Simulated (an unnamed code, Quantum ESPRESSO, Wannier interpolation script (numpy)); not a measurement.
# Berry curvature and Hall response of 1 ML Fe on W(110), 1 substrate layers, part 2 of 2

Wanted: a Wannier model of 1 ML Fe on W(110), 1 substrate layers with spin–orbit coupling, checked against the run, and its Hall response.

unnamed code; PBE, plane waves, spinors with spin–orbit coupling; Wannier interpolation.

So far. Step 2 (The state with spin–orbit coupling): The run ends ferromagnetic, in the typed pattern.

**4. Interpolation on dense meshes**

Level of this step: Wannier interpolation of PBE plane-wave DFT on spinors with spin-orbit coupling, norm-conserving fully relativistic potentials; rigid bands, intrinsic parts; majority spin along the axis (Wannier interpolation script (numpy)).

Now the model is summed over the zone. Several meshes show the convergence; the finer ones use the symmetry of the state to skip equivalent points.

A script picks the subspace from the projections, lowers the spread by a short descent, and takes spin and orbital operators from the orthonormalised projections. Pairs of states closer than 0.02 eV are damped in the spin and orbital sums (the key broadening serves the optics alone). Meshes are rounded to multiples of the Wannier mesh, and the results are averaged over the point group, which imposes its zeros and equalities. The tops of the windows are set anew from the energies on the Wannier mesh. The cell holds 16.1 Å along the normal, vacuum included. Logs give S/cm of that cell; tables and results give the sheet's conductance, and components with a current or field along the normal have no meaning. The axis is that of the majority spin, which the programs print as a positive magnetization.

berry.in

```
seed = w
model = projections
fermi_energy = 1.58005
temperature = 300
threads = 2
electrons = 14
moments = -0.000 0.000 -0.121  0.000 -0.000 2.622
meshes = 45 45 1  100 100 1  150 150 1
reduce_mesh = true
outer_window = -5.81 38.62
frozen_window = -5.81 4.58
subspace_iterations = 15
spread_steps = 150
start = atomic
broadening = 0.1
plane = -0.5 -0.5 -0.0  1 0 0  0 1 0
plane_points = 61
node_window = 0.2
node_mesh = 14
tight_binding_limit = true
bands_file = bands.tsv
path = 0 0 0  0.5 -0.5 0  0.62500003 -0.37499997 0  0.37499997 0.37499997 0  0 0 0  0.5 0 0
check_window = 1.5
```

Run with:

```bash
python berry.py berry.in
```

The log of the run:

```text
Wannier interpolation of Berry-phase quantities

 bands 172, functions 36, k-points 25 (5 5 1), neighbours 8
 states in the outer window: 129 to 155; frozen: 20 to 24
 subspace: Omega_I = 30.5494 A^2 after 15 iterations; least singular value of the projections 6.04e-02; spread descent 63 steps; share on the trial orbitals 0.9630
 total spread 42.4595 A^2
   n      centre (A)                     spread (A^2)
   1    0.0000    0.0000    7.7647     1.3619
   2    0.0000    0.0000    7.7712     1.3420
   3    0.0000    0.0000    5.7725     1.3671
   4    0.0000    0.0000    5.7835     1.3688
   5    0.0000    0.0000    6.4906     1.7166
   6    0.0000    0.0000    6.4975     1.7063
[...]
sums are averaged over 4 operations of the point group (2 with time reversal)
 Fermi level of the model for 14 electrons at 300 K: 1.6182 eV (+38 meV from the typed one)

 bands on the path within 1.5 eV of the Fermi level: miss against the run's own, r.m.s. 16.4 meV, largest 81 meV (1263 levels)
 model ready after 10 s

 anomalous Hall conductivity at the Fermi level (S/cm)
   mesh            T = 0: yz          zx          xy    |  T: yz          zx          xy       seconds   points summed
   45   45    1          0.0         0.0       -61.8  |         0.0         0.0       -47.7       2.7      2025
  100  100    1          0.0         0.0       -19.9  |         0.0         0.0       -88.3       3.7      2775
  150  150    1          0.0         0.0       -13.9  |         0.0         0.0       -63.2       7.9      6025
 mesh 45 45 1: spin Hall z:xy x:yz y:zx    -218.9       3.8     -23.0; orbital    1443.1    -387.3     584.9; Nernst   0.000   0.000   0.444
 mesh 100 100 1: spin Hall z:xy x:yz y:zx    -217.3       4.2     -21.9; orbital    1442.7    -387.1     604.7; Nernst   0.000   0.000  -0.108
 mesh 150 150 1: spin Hall z:xy x:yz y:zx    -217.4       4.2     -22.3; orbital    1442.7    -387.2     606.3; Nernst   0.000   0.000   0.326
 without the off-diagonal position elements, mesh 100 100 1, at T:         0.0         0.0       -87.7
 largest part removed by the averaging on the shifted mesh 45 45 1 (noise of model and mesh): ahc 0, shc 15, ohc 25

 at the Fermi level, T = 300 K: states below 14.000, density of states 2.093 /eV a cell
 anomalous Nernst conductivity yz zx xy (A/(m K)):     0.000     0.000     0.326
 plasma energies xx yy zz (eV):    2.948    3.229    0.000
 spin moment of the model (muB):    0.000    0.000    2.597
 orbital moment about the atoms (muB):   0.0000   0.0000   0.0654
 spin Hall conductivity ((hbar/e) S/cm); rows current, columns field
   x         0.0        0.0        0.0
             0.0        0.0        4.2
             0.0       28.9        0.0
   y         0.0        0.0        0.0
             0.0        0.0        0.0
           -22.3        0.0        0.0
   z         0.0     -217.4        0.0
           165.8        0.0        0.0
             0.0        0.0        0.0
 orbital (atom-centred) Hall conductivity ((hbar/e) S/cm); rows current, columns field
   x         0.0        0.0        0.0
             0.0        0.0     -387.2
             0.0     -422.5        0.0
   y         0.0        0.0      122.4
             0.0        0.0        0.0
           606.3        0.0        0.0
   z         0.0     1442.7        0.0
         -1265.1        0.0        0.0
             0.0        0.0        0.0
 Berry curvature dipole D_ab:   0.0000   0.0218   0.0000  -0.0153   0.0000   0.0000   0.0000   0.0000   0.0000

[...]
curvature map on 61 x 61 points: largest |Omega| x y z (A^2)       15.9       11.4      719.3

 touching points of neighbouring bands within 0.2 eV: 0 found (0 s; the search isn't exhaustive)
    k (fractional)              lower band  E-EF (eV)  Chern number

 done after 30 s
```

Run time: 31 s. Hardware: 2 threads of Arm Neoverse V1, shared host; peak memory 0.48 GiB.

Counting electrons on the dense mesh moves the Fermi energy by +38 meV from the typed one; the mesh and smearing of the self-consistent run and the miss of the model all enter. All sums of the script use the moved value.

The model follows the run's bands within 1.5 eV of the Fermi energy to 16 meV r.m.s. and 81 meV at worst, inside the 50 and 400 meV that were set as limits.

Wannier model against the run's bands. Electronic bands along the path, in eV, zero at the Fermi level of the self-consistent run; # counts the bands kept:

| point | #10 | #11 | #12 | #13 | #14 | #15 | #16 | #17 |
| --- | --- | --- | --- | --- | --- | --- | --- | --- |
| Γ | -2.03 | -1.77 | -0.84 | -0.75 | -0.34 | -0.15 | 0.07 | 0.64 |
| 0.47 of the way | -1.26 | -0.86 | -0.70 | -0.42 | -0.17 | -0.01 | 0.20 | 0.60 |
| Y | -1.22 | -1.08 | 0.23 | 0.98 | 1.10 | 1.42 | 1.81 | 1.84 |
| 0.47 of the way | -1.32 | -0.98 | 0.21 | 0.63 | 0.84 | 1.27 | 1.50 | 1.71 |
| C0 | -1.41 | -0.67 | -0.16 | 0.10 | 0.20 | 0.54 | 1.06 | 1.46 |
| 0.47 of the way | -1.19 | -1.11 | -0.51 | 0.03 | 0.29 | 1.12 | 1.31 | 1.50 |
| Σ0 | -1.41 | -0.67 | -0.16 | 0.10 | 0.20 | 0.54 | 1.06 | 1.46 |
| 0.53 of the way | -1.80 | -1.60 | -1.38 | -0.77 | -0.60 | -0.41 | 0.61 | 0.84 |
| Γ | -2.03 | -1.77 | -0.84 | -0.75 | -0.34 | -0.15 | 0.07 | 0.64 |
| 0.47 of the way | -1.81 | -1.44 | -1.16 | -0.65 | -0.45 | -0.42 | 0.56 | 0.75 |
| S | -1.19 | -1.11 | -0.55 | 0.04 | 0.31 | 1.13 | 1.36 | 1.49 |

The same for DFT:

| point | #10 | #11 | #12 | #13 | #14 | #15 | #16 | #17 |
| --- | --- | --- | --- | --- | --- | --- | --- | --- |
| Γ | -2.03 | -1.77 | -0.84 | -0.75 | -0.34 | -0.15 | 0.07 | 0.64 |
| Y | -1.21 | -1.07 | 0.24 | 0.96 | 1.08 | 1.42 | 1.82 | 1.85 |
| C0 | -1.41 | -0.68 | -0.16 | 0.09 | 0.21 | 0.54 | 1.05 | 1.46 |
| Σ0 | -1.41 | -0.68 | -0.16 | 0.09 | 0.21 | 0.54 | 1.05 | 1.46 |
| Γ | -2.03 | -1.77 | -0.84 | -0.75 | -0.34 | -0.15 | 0.07 | 0.64 |
| S | -1.19 | -1.12 | -0.58 | -0.04 | 0.25 | 1.13 | 1.28 | 1.50 |

On the meshes from coarse to fine the Hall conductance at 300 K reads -0.198, -0.367 and -0.263 e²/h. The last step changes it by about 40 %, so the sum is not converged.

On the meshes from coarse to fine the spin Hall component z:xy at 300 K reads -0.910, -0.903 and -0.904 (hbar/e) e²/h. The last step changes it by under 1 %, so at the Fermi energy the sum has settled for this model.

T = 300 K, mesh [150, 150, 1]. The anomalous Hall conductivity, xy by shift of the Fermi energy, zero at the neutral filling:

| shift of the Fermi energy (eV) | anomalous Hall conductivity, xy (e²/h) |
| --- | --- |
| -1.50 | -0.27 |
| -1.35 | -0.018 |
| -1.20 | 0.605 |
| -1.05 | -0.431 |
| -0.95 | 0.765 |
| -0.80 | -0.282 |
| -0.65 | -0.006 |
| -0.50 | 0.585 |
| -0.35 | -0.515 |
| -0.20 | -0.478 |
| -0.05 | -0.304 |
| 0.00 | -0.263 |
| 0.05 | -0.552 |
| 0.20 | -1.05 |
| 0.35 | 0.889 |
| 0.50 | 0.898 |
| 0.65 | 0.365 |
| 0.80 | 0.938 |
| 0.95 | 0.126 |
| 1.05 | 0.035 |
| 1.20 | 0.42 |
| 1.35 | -0.649 |
| 1.50 | -0.199 |

T = 300 K, mesh [150, 150, 1]. Table of spin Hall conductivity, z:xy by shift of the Fermi energy, zero at the neutral filling:

| shift of the Fermi energy (eV) | spin Hall conductivity, z:xy ((hbar/e) e²/h) |
| --- | --- |
| -1.50 | 0.467 |
| -1.40 | 0.296 |
| -1.30 | -0.034 |
| -1.20 | -0.239 |
| -1.10 | -0.651 |
| -1.00 | 0.177 |
| -0.90 | -0.106 |
| -0.80 | -0.995 |
| -0.65 | -1.50 |
| -0.55 | -1.48 |
| -0.45 | -1.22 |
| -0.35 | -1.56 |
| -0.25 | -1.42 |
| -0.15 | -1.38 |
| -0.05 | -1.09 |
| 0.00 | -0.904 |
| 0.05 | -0.443 |
| 0.15 | 0.539 |
| 0.25 | 0.034 |
| 0.35 | -0.539 |
| 0.45 | -1.15 |
| 0.55 | -1.14 |
| 0.65 | -1.14 |
| 0.80 | -0.962 |
| 0.90 | -0.201 |
| 1.00 | -0.038 |
| 1.10 | 0.586 |
| 1.20 | 0.552 |
| 1.30 | 0.616 |
| 1.40 | 0.859 |
| 1.50 | 0.567 |

Sign(Ω) log10(1 + |Ω|/Å²), Ω along z of the filled states over k along [1.0, 0.0, 0.0] and k along [0.0, 1.0, 0.0].

Values, 12 rows by 16 columns, each cell a mean:
```
 0.06  0.04  0.08  0.12  0.08  0.35  0.33 -0.10  0.00  0.23  0.72  0.41 -0.43 -0.38 -0.02  0.05
 0.01  0.34  0.29  0.31  0.21  0.05  0.04  0.11  0.16  0.11  0.65  0.84  0.16 -0.75 -0.47 -0.08
 0.06  0.30  0.27  0.28  0.63  0.48  0.09  0.01  0.06  0.14  0.20  0.20  0.60  0.52 -0.78 -0.28
 0.12  0.05  0.36  0.62 -1.16 -0.83 -0.09 -0.10 -0.05  0.01  0.01 -0.10  0.09  0.58  0.99  0.40
 0.54  0.06  0.08  0.35 -0.17 -0.74  0.02 -0.37 -0.27 -0.20 -0.05  0.03  0.04  0.28  0.20  0.71
-0.12  0.14  0.05  0.01 -0.06 -0.47 -0.17  0.11  0.02 -0.24 -0.25  0.00  0.06  0.12  0.01 -0.29
-0.06  0.15  0.16  0.06 -0.01 -0.21 -0.22  0.01  0.04 -0.28 -0.65 -0.11  0.00  0.05  0.12 -0.12
 0.68  0.25  0.35  0.14  0.03 -0.05 -0.20 -0.31 -0.51 -0.08 -0.79 -0.24  0.30  0.05  0.02  0.44
 0.34  0.95  0.56  0.15 -0.10  0.00  0.02 -0.05 -0.17 -0.22 -0.84 -1.17  0.61  0.33  0.00  0.06
-0.27 -0.79  0.52  0.60  0.19  0.07  0.07  0.06  0.02  0.04  0.44  0.62  0.29  0.25  0.27  0.08
-0.08 -0.48 -0.74  0.16  0.87  0.67  0.03  0.11  0.10  0.03  0.02  0.17  0.28  0.28  0.36  0.02
 0.05 -0.02 -0.38 -0.43  0.46  0.77  0.11 -0.20 -0.11  0.27  0.22  0.03  0.14  0.09  0.05  0.06
```
Columns: k along [1.0, 0.0, 0.0] from -0.5 to 0.5; rows upwards: k along [0.0, 1.0, 0.0] from -0.5 to 0.5.

**5. A second gauge**

The Hall conductivity doesn't hang on the choice of functions if both span the same states, so a second set is a check.

berry.in

```
seed = w
model = tb_file
fermi_energy = 1.58005
temperature = 300
threads = 2
electrons = 14
moments = -0.000 0.000 -0.121  0.000 -0.000 2.622
meshes = 45 45 1  100 100 1
all_quantities = false
reduce_mesh = true
bands_file = bands.tsv
path = 0 0 0  0.5 -0.5 0  0.62500003 -0.37499997 0  0.37499997 0.37499997 0  0 0 0  0.5 0 0
check_window = 1.5
```

Run with:

```bash
python berry.py berry.in
```

The log of the run:

```text
Wannier interpolation of Berry-phase quantities

 model read from w_tb: 36 functions, 51 lattice vectors, mesh 5 5 1
 total spread 33.5375 A^2
   n      centre (A)                     spread (A^2)
   1    0.6039   -0.0346    7.8871     1.1040
   2   -0.6041    0.0343    7.8871     1.1040
   3   -0.4791    0.0550    6.4374     1.2684
   4   -0.3144   -0.1290    6.1961     1.3722
   5   -0.8550   -0.0134    7.6474     1.1140
   6    0.8550    0.0133    7.6474     1.1139
[...]
sums are averaged over 4 operations of the point group (2 with time reversal)
 Fermi level of the model for 14 electrons at 300 K: 1.6108 eV (+31 meV from the typed one)

 bands on the path within 1.5 eV of the Fermi level: miss against the run's own, r.m.s. 12.0 meV, largest 54 meV (1267 levels)
 model ready after 1 s

 anomalous Hall conductivity at the Fermi level (S/cm)
   mesh            T = 0: yz          zx          xy    |  T: yz          zx          xy       seconds   points summed
   45   45    1          0.0         0.0         9.0  |         0.0         0.0       -66.8       1.1      2025
  100  100    1          0.0         0.0       -26.6  |         0.0         0.0       -70.9       1.5      2775
 largest part removed by the averaging on the shifted mesh 45 45 1 (noise of model and mesh): ahc 0

 at the Fermi level, T = 300 K: states below 13.999, density of states 1.942 /eV a cell
 anomalous Nernst conductivity yz zx xy (A/(m K)):     0.000     0.000     0.421

[...]
done after 3 s
```

Run time: 3.8 s. Hardware: 2 threads; peak memory 0.13 GiB.

Numbers from this step:

```yaml
miss_along_the_path_near_the_fermi_energy_r_m_s: 0.01195 eV
total_spread: 33.54 Å²
```

On the same mesh the Hall value goes from -0.367 to -0.295 e²/h, a change of 20 %, on a mesh that isn't converged, so noise and choice aren't told apart. The Nernst value goes from -0.17 to 0.68 nA/K.

**6. Outcome**

```json
{
 "state": "ferromagnetic",
 "anomalous Hall conductivity at 300 K, σ_xy": "-0.263 e²/h",
 "anomalous Nernst conductivity at 300 K": "0.53 nA/K, in doubt",
 "spin Hall conductivity z:xy (spin:current,field) at 300 K": "-0.904 (hbar/e) e²/h",
 "Wannier functions": "36, miss along the path 16 meV r.m.s. near the Fermi energy"
}
```

At 300 K the intrinsic Hall conductivity of the sheet is -0.263 e²/h (in doubt, see below). The spin Hall conductivity z:xy is -0.904 (hbar/e) e²/h. Within ±1.0 eV this spin Hall component is largest in size, about -1.6, with the Fermi energy shifted by -0.35 eV, and it changes sign in that range; away from zero shift the mesh wasn't checked. Two sets of Wannier functions give Hall values 20 % apart on the same mesh. In doubt: the Hall value (not converged in the mesh) and the Nernst value (not converged in the mesh). A shift of the Fermi energy by ±0.1 eV moves the largest component between -1.38 and -0.263 e²/h, so doping, disorder or another functional can change it much. The curvature is concentrated in small spots (up to 719 Å² on the map), which is why the sums need dense meshes. In the results only the spin Hall component with the spin along the moments is given; where spin–orbit splittings are small, it also hangs on the damping of close pairs (0.02 eV here). Only the intrinsic part is computed; wherever there are carriers, scattering adds side-jump and skew parts of either sign. The typed magnetic state was kept; it was not shown to be the lowest, and a real sample may order otherwise. The atoms were not relaxed.

[Logs and program files are shortened in this print: banners, set-up blocks, solver, clock and traceback lines can be left out without a mark of their own.]

[Logs are printed without paths, hosts, clocks, repeated set-up lines and the standing remarks that a program may print on its own settings, such as how far it seeks lower states.]

[Hosts, paths, dates, database ids (printed as entryN), source tags and the programs' standing remarks are cut or masked in the printed files.]

[Where a cell is said to come from a database of computed structures, the database is the Materials Project.]

[Lattice constants of own cells that a recipe calls measured were typed without a cited source.]

[This study's Quantum ESPRESSO runs used version 7.5.]
